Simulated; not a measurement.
# CaSe/CaS: short-period superlattices

Wanted: band edges and complex bands along the stacking of CaSe/CaS. The crystals are CaSe rock salt(001) and CaS rock salt(001), on a common net of side 4.126 Å (-2.1 % and +2.2 % against typed lattice constants near PBE's). Layer spacings come from each crystal relaxed along the normal on that net, and the joins take the mean spacing. The stacks are then relaxed. The first steps treat the bulk crystals alone. PBEsol has lattice constants of its own, so the true strain differs.

Method: PBEsol DFT, plane waves, PAW files, in the first sound run; inputs show where later runs differ.

Most raw output is cut from this account.

### 1. Set-up

Symmetry: I4/mmm, No. 139, tetragonal system. The conventional cell has a = 4.126 Å, b = 4.126 Å, c = 6.047 Å, α = 90.00°, β = 90.00°, γ = 90.00°. Nearest to Se lie 6 Ca at 2.92 to 3.02 Å. Nearest to Ca lie 6 Se at 2.92 to 3.02 Å. Farther neighbours and most contacts between anions are not listed.

As a file:

```cif
data_structure
_symmetry_space_group_name_H-M 'I4/mmm'
_symmetry_Int_Tables_number 139
_cell_length_a 4.1260
_cell_length_b 4.1260
_cell_length_c 6.0475
_cell_angle_alpha 90.000
_cell_angle_beta 90.000
_cell_angle_gamma 90.000
_cell_volume 102.95
loop_
_atom_site_label
_atom_site_type_symbol
_atom_site_symmetry_multiplicity
_atom_site_Wyckoff_symbol
_atom_site_fract_x
_atom_site_fract_y
_atom_site_fract_z
_atom_site_occupancy
Se1 Se 2 a 0.00000 0.00000 0.00000 1
Ca1 Ca 2 b 0.50000 0.50000 0.00000 1
```

### 2. Relaxing along the normal, strain -0.021, crystal CaSe rock salt(001)

The crystal is held to the common net and relaxed along the normal.

File input.yaml:

```yaml
crystal:
  lattice:
    - [4.126, 0.0, 0.0]
    - [0.0, 4.126, 0.0]
    - [0.0, 0.0, 6.0474683892]
  atoms:
    - { symbol: Se, position: [0.0, 0.0, 0.0] }
    - { symbol: Ca, position: [0.5, 0.5, 0.0] }
    - { symbol: Se, position: [0.5, 0.5, 0.5] }
    - { symbol: Ca, position: [0.0, 0.0, 0.5] }
kpoints:
  mp_grid: { grid: [6, 6, 4] }
scf:
  occupations: { method: fixed }
  max_iter: 120
hamiltonian:
  xc: pbesol
output: {}
relax:
  f_tol: 0.01
  max_steps: 40
  cell: { fix: [a, b, angles] }
```

The run is started by

```
dft run input.yaml --threads 8 --pin off --max-ram 20480MiB --backend cpu --events-out ev --progress --plain --runs-dir out
```

Run time: 2.9 s. Hardware: 8 threads of Intel Xeon Platinum 8375C at 2.90GHz (Ice Lake), shared host; peak memory 0.57 GiB.

The steps of the relaxation:

```
step  energy less that of the first step (eV)  largest force component (eV/Å)  pressure (GPa)  volume (Å³)
   1                                   0.0000                          0.0000           -0.77       102.95
   2                                  -0.0263                          0.0000            0.72        99.71
   3                                  -0.0268                          0.0000            0.48       100.16
   4                                  -0.0268                          0.0000            0.52       100.08
  5*                                  -0.0267                          0.0000            0.52       100.08
```

Relaxation steps marked * repeat the geometry before them on a plane-wave basis chosen anew for their cell, so energy and pressure can jump there.

Forces are held to the 32 operations that the run works with; a distortion that breaks them can't arise in this run.

```
conventional cell, symmetrised  before  after  change
                         a (Å)   4.126  4.126  +0.0 %
                         b (Å)   4.126  4.126  +0.0 %
                         c (Å)   6.047  5.879  -2.8 %
              volume (Å³/atom)   25.74  25.02  -2.8 %
```

Final coordinates:

```xyz
4
Lattice="4.1260 0.0000 0.0000 0.0000 4.1260 0.0000 0.0000 0.0000 5.8791" Properties=species:S:1:pos:R:3 pbc="T T T"
Se    0.0000    0.0000    0.0000
Ca    2.0630    2.0630    0.0000
Se    2.0630    2.0630    2.9395
Ca    0.0000    0.0000    2.9395
```

Numbers from this step:

```
free energy  : -14444.0762 eV
Fermi energy : 7.364 eV
pressure     : 0.5208 GPa
```

### 3. Band edges, strain -0.021, crystal CaSe rock salt(001)

The band edges of this cell are searched, off the mesh as well.

input.yaml, as its differences from that of step 2:

```diff
@@ -4,3 +4,3 @@
     - [0.0, 4.126, 0.0]
-    - [0.0, 0.0, 6.0474683892]
+    - [0.0, 0.0, 5.8790719269]
   atoms:
@@ -12,2 +12,3 @@
   mp_grid: { grid: [6, 6, 4] }
+  band_path: { path: [VBM, CBM], npoints: 24 }
 scf:
@@ -17,6 +18,7 @@
   xc: pbesol
-output: {}
-relax:
-  f_tol: 0.01
-  max_steps: 40
-  cell: { fix: [a, b, angles] }
+output:
+  eigenvalues: true
+checkpoint:
+  write: CaSe.run
+  compress: false
+  write_wavefunctions: false
```

Elapsed: 2.2 s, on 8 threads; peak memory 0.53 GiB.

This step gave:

* gap on the k-mesh: 1.851 eV
* gap on path: 1.851 eV, by band count; negative where bands overlap
* edge places on path: 0, 1.077 1/A along the path

The electronic bands at the labelled points (eV, zero at the Fermi level (highest filled level under fixed occupations); v1 is the highest filled band, c1 the lowest empty one):

```
  point     v4     v3     v2     v1    c1    c2    c3    c4
    VBM  -0.96  -0.01   0.00   0.00  1.85  3.36  3.60  3.66
halfway  -2.08  -1.78  -0.66  -0.65  2.59  4.39  4.39  4.49
    CBM  -1.00  -1.00  -0.98  -0.98  1.85  1.85  5.06  5.06
```

The searched edges give 1.85 eV, as on the mesh.

### 4. Relaxing along the normal, strain 0.0219, crystal CaS rock salt(001)

System of this step: CaS. Symmetry: I4/mmm, No. 139, tetragonal system. Conventional cell: a = 4.126 Å, b = 4.126 Å, c = 5.622 Å, α = 90.00°, β = 90.00°, γ = 90.00°. Nearest to S lie 6 Ca at 2.81 to 2.92 Å. Ca has 6 S at 2.81 to 2.92 Å nearest. Farther neighbours and most contacts between anions are not listed.

File input.yaml:

```yaml
crystal:
  lattice:
    - [4.126, 0.0, 0.0]
    - [0.0, 4.126, 0.0]
    - [0.0, 0.0, 5.6224683892]
  atoms:
    - { symbol: S, position: [0.0, 0.0, 0.0] }
    - { symbol: Ca, position: [0.5, 0.5, 0.0] }
    - { symbol: S, position: [0.5, 0.5, 0.5] }
    - { symbol: Ca, position: [0.0, 0.0, 0.5] }
kpoints:
  mp_grid: { grid: [6, 6, 4] }
scf:
  occupations: { method: fixed }
  max_iter: 120
hamiltonian:
  xc: pbesol
output: {}
relax:
  f_tol: 0.01
  max_steps: 40
  cell: { fix: [a, b, angles] }
```

It took 1.7 s on 8 threads; peak memory 0.49 GiB; 9.6 s of CPU time.

Step by step:

```
step  energy less that of the first step (eV)  largest force component (eV/Å)  pressure (GPa)  volume (Å³)
   1                                   0.0000                          0.0000           -3.48        95.72
   2                                  -0.0038                          0.0000           -2.82        94.66
   3                                  -0.0039                          0.0000           -2.92        94.81
  4*                                  -0.0039                          0.0000           -2.92        94.81
```

Relaxation steps marked * repeat the geometry before them on a plane-wave basis chosen anew for their cell, so energy and pressure can jump there.

Forces are held to the 32 operations that the run works with; a distortion that breaks them can't arise in this run.

```
conventional cell, symmetrised  before  after  change
                         a (Å)   4.126  4.126  +0.0 %
                         b (Å)   4.126  4.126  +0.0 %
                         c (Å)   5.622  5.569  -0.9 %
              volume (Å³/atom)   23.93  23.70  -0.9 %
```

The relaxed structure:

```xyz
4
Lattice="4.1260 0.0000 0.0000 0.0000 4.1260 0.0000 0.0000 0.0000 5.5692" Properties=species:S:1:pos:R:3 pbc="T T T"
S     0.0000    0.0000    0.0000
Ca    2.0630    2.0630    0.0000
S     2.0630    2.0630    2.7846
Ca    0.0000    0.0000    2.7846
```

Numbers from this step:

```yaml
free_energy: -5366.0111 eV
fermi_energy: 5.636 eV
pressure: -2.921 GPa
```

### 5. The bulk crystal and its band edges, strain 0.0219, crystal CaS rock salt(001)

The band edges of the next crystal.

input.yaml, as its differences from that of step 4:

```diff
@@ -4,3 +4,3 @@
     - [0.0, 4.126, 0.0]
-    - [0.0, 0.0, 5.6224683892]
+    - [0.0, 0.0, 5.5692183349]
   atoms:
@@ -12,2 +12,3 @@
   mp_grid: { grid: [6, 6, 4] }
+  band_path: { path: [VBM, CBM], npoints: 24 }
 scf:
@@ -17,6 +18,7 @@
   xc: pbesol
-output: {}
-relax:
-  f_tol: 0.01
-  max_steps: 40
-  cell: { fix: [a, b, angles] }
+output:
+  eigenvalues: true
+checkpoint:
+  write: CaS.run
+  compress: false
+  write_wavefunctions: false
```

Wall time 1.5 s (8 threads); peak memory 0.47 GiB; 8.8 s of CPU time.

This step gave:

```
gap on the k-mesh   : 2.262 eV
gap on path         : 2.262 eV, by band count; negative where bands overlap
edge places on path : 0, 0 1/A along the path
```

Levels at VBM (eV): -2.17, -0.92, -0.92, -0.03, -0.03, 0.00, 2.26, 3.68, 3.97, 3.97.

The searched edges give 2.26 eV, as on the mesh.

### 6. Relaxation, stack CaSe 2 / CaS 2, atomic layers of each crystal 2×2

System of this step: CaSe (2) / CaS (2). The cell holds 8 atoms: 2 Se, 4 Ca and 2 S. Its edges and angles: a = 4.126 Å, b = 4.126 Å, c = 11.448 Å, α = 90.0°, β = 90.0°, γ = 90.0°. Regions: 0: CaSe, 4 atoms (2 Se and 2 Ca); 1: CaS, 4 atoms (2 S and 2 Ca). The structure's axis is c.

The stack is relaxed at a fixed cell, since the spacings at the joins were only estimated. The total length stays as laid.

File input.yaml:

```yaml
crystal:
  lattice:
    - [4.126, 0.0, 0.0]
    - [0.0, 4.126, 0.0]
    - [0.0, 0.0, 11.4482902618]
  atoms:
    - { symbol: Se, position: [0.0, 0.0, 0.0] }
    - { symbol: Ca, position: [0.5, 0.5, 0.0] }
    - { symbol: Se, position: [0.5, 0.5, 0.2567663726] }
    - { symbol: Ca, position: [0.0, 0.0, 0.2567663726] }
    - { symbol: S, position: [0.0, 0.0, 0.5067663726] }
    - { symbol: Ca, position: [0.5, 0.5, 0.5067663726] }
    - { symbol: S, position: [0.5, 0.5, 0.75] }
    - { symbol: Ca, position: [0.0, 0.0, 0.75] }
kpoints:
  mp_grid: { grid: [6, 6, 2] }
scf:
  occupations: { method: fixed }
  max_iter: 120
hamiltonian:
  xc: pbesol
output:
  eigenvalues: false
  forces: true
relax:
  f_tol: 0.02
  max_steps: 40
```

It took 5.1 s on 8 threads; peak memory 0.86 GiB.

The steps of the relaxation:

```
step  energy less that of the first step (eV)  largest force component (eV/Å)
   1                                   0.0000                          0.2241
   2                                   0.0179                          0.3338
   3                                  -0.0167                          0.0305
   4                                  -0.0168                          0.0110
```

Relaxation step 2 was tried and not accepted.

The run keeps the 16 symmetry operations that it works with, so distortions that break them were not tested.

The atoms that moved most (Å):

```
atom     dx     dy      dz  length
 Ca4  0.000  0.000   0.027   0.027
 Ca2  0.000  0.000  -0.027   0.027
 Ca8  0.000  0.000  -0.023   0.023
 Ca6  0.000  0.000   0.023   0.023
 Se1  0.000  0.000   0.020   0.020
 Se3  0.000  0.000  -0.020   0.020
  S5  0.000  0.000  -0.015   0.015
  S7  0.000  0.000   0.015   0.015
```

Numbers from this step:

* free energy: -19810.0737 eV
* Fermi energy: 6.580 eV

The largest force component on a free atom ends at 0.011 eV/Å.

### 7. Band edges of the superlattice, atomic layers of each crystal 2×2, k-mesh 6×6×2

The band edges of this cell are searched, off the mesh as well. The next step's energy window follows from its gap.

File input.yaml:

```yaml
crystal:
  lattice:
    - [4.126, 0.0, 0.0]
    - [0.0, 4.126, 0.0]
    - [0.0, 0.0, 11.4482902618]
  atoms:
    - { symbol: Se, position: [0.0, 0.0, 0.0017223271] }
    - { symbol: Ca, position: [0.5, 0.5, -0.0023776146] }
    - { symbol: Se, position: [0.5, 0.5, 0.2550440455] }
    - { symbol: Ca, position: [0.0, 0.0, 0.2591439872] }
    - { symbol: S, position: [0.0, 0.0, 0.5054888171] }
    - { symbol: Ca, position: [0.5, 0.5, 0.5087400516] }
    - { symbol: S, position: [0.5, 0.5, 0.7512775555] }
    - { symbol: Ca, position: [0.0, 0.0, 0.748026321] }
kpoints:
  mp_grid: { grid: [6, 6, 2] }
  band_path: { path: [VBM, CBM], npoints: 24 }
scf:
  occupations: { method: fixed }
  max_iter: 120
hamiltonian:
  xc: pbesol
output:
  eigenvalues: true
  write_potential: true
  write_density: true
  volumetric_format: npy
  elf: true
```

The job ended after 7.9 s (8 threads; peak memory 0.82 GiB; 56 s of CPU time).

This step gave:

```
gap on the k-mesh : 1.994 eV
gap on path       : 1.994 eV, by band count; negative where bands overlap
```

Levels at VBM (eV): -2.48, -2.19, -2.18, -1.09, -1.09, -0.77, -0.77, -0.62, -0.62, -0.06, 0.00, 0.00, 1.99, 2.76, 2.77, 3.47, 3.75, 3.75, 3.90, 4.37, 4.43.

Electrostatic potential energy in the ca plane at fractional y = 0.000, with atoms of Se and Ca and S within 0.2 Å of it. With pseudopotentials it is smooth inside the atoms' cores, unlike the true potential.

Ten even steps from '_' (-48 eV) to '@' (11 eV), each cell a mean:
```
%%##**%%@@%%++..____==%%@@%%++------**@@@@##--____..**%%@@%%**##
****%%@@@@@@##++--==##%%@@@@%%++==++%%@@@@%%**==--++##@@@@@@##**
%%%%@@@@@@@@%%%%##%%%%@@@@@@@@@@%%@@@@@@@@@@%%%%##%%@@@@@@@@@@%%
@@@@@@@@@@@@@@@@@@@@@@@@@@@@@@@@@@@@@@@@@@@@@@@@@@@@@@@@@@@@@@@@
@@@@@@@@@@@@@@@@@@@@@@@@@@@@@@@@@@@@@@@@@@@@@@@@@@@@@@@@@@@@@@@@
@@@@@@@@@@@@@@@@@@@@@@@@@@@@@@@@@@@@@@@@@@@@@@@@@@@@@@@@@@@@@@@@
@@@@@@@@@@@@@@@@@@@@@@@@@@@@@@@@@@@@@@@@@@@@@@@@@@@@@@@@@@@@@@@@
@@@@@@@@@@@@@@%%%%%%@@@@@@@@@@@@@@@@@@@@@@@@@@%%%%@@@@@@@@@@@@@@
**##%%@@@@@@%%******%%@@@@@@@@##**##@@@@@@@@##****##%%@@@@@@%%##
##**##@@@@%%**::..::++%%@@@@**------##@@@@%%++....--##%%@@%%****
%%##**%%@@%%==______==%%@@%%++--==--++%%@@##::______++%%@@##**%%
```
Columns run along c (11.4 Å; values clipped at the 3rd and 97th percentile), rows up along a (4.1 Å). Atoms in or near the plane, at fractional coordinates: Se at (0.00, 0.00), Ca at (0.26, 0.00), S at (0.51, 0.00), Ca at (0.75, 0.00).

ELF in the ca plane at fractional y = 0.000, with atoms of Se and Ca and S within 0.2 Å of it. It is the smooth field of the valence electrons, not physical close to the nuclei.

Ten even steps from '_' (0.02) to '@' (0.85), each cell a mean:
```
--**@@%%--..%%@@@@@@%%::--@@@@**::**@@%%::--@@@@@@@@##..++@@%%++
%%@@@@%%--__==%%@@%%++__--%%@@@@@@@@@@%%::..**@@@@%%--__++%%@@%%
@@@@%%**::____::--::____::**%%@@@@@@%%**..__..----::____--##%%@@
##**++::__________________::++**##**++::________________..==**##
::::..______________________....::....____________________....::
....__________________________________________________________..
++==--..__________________..--======--..__________________::==++
%%%%##==..______________..==##%%%%%%##==..______..______::**%%%%
@@@@@@##::__::++##**::__::##@@@@@@@@@@##::__--**##++..__==%%@@@@
**%%@@%%--..##@@@@@@##..--@@@@%%**%%@@%%::::%%@@@@@@++__++@@@@##
..++@@%%--::%%@@@@@@@@::--@@@@--__==@@%%::==@@@@@@@@##..++@@%%--
```
Columns run along c (11.4 Å), rows up along a (4.1 Å). Atoms in or near the plane, at fractional coordinates: Se at (0.00, 0.00), Ca at (0.26, 0.00), S at (0.51, 0.00), Ca at (0.75, 0.00).

Valence density in the ca plane at fractional y = 0.000, with atoms of Se and Ca and S within 0.2 Å of it. It is the smooth field of the valence electrons, not physical close to the nuclei.

Ten steps, logarithmic in the rise over the least value, from '0' (0 e/Å³) to '9' (34 e/Å³), each cell a mean:
```
86310135653101222221014565201147
43210013431001222221002343100123
11100001110000111110000110000011
00000000000000000000000000000000
00000000000000000000000000000000
00000000000000000000000000000000
00000000000000000000000000000000
11000000000000011100000000000001
22100002221000122210001221000112
65210024542001222221013554200135
97310135664101220221014665301248
```
Columns run along c (11.4 Å), rows up along a (4.1 Å). Atoms in or near the plane, at fractional coordinates: Se at (0.00, 0.00), Ca at (0.26, 0.00), S at (0.51, 0.00), Ca at (0.75, 0.00).

The searched edges give 1.99 eV, as on the mesh.

[end of part 1 of 3]

[Logs are printed without paths, hosts, clocks, repeated set-up lines and the standing remarks that a program may print on its own settings, such as how far it seeks lower states.]

[Hosts, paths, dates, database ids (printed as entryN), source tags and the programs' standing remarks are cut or masked in the printed files.]
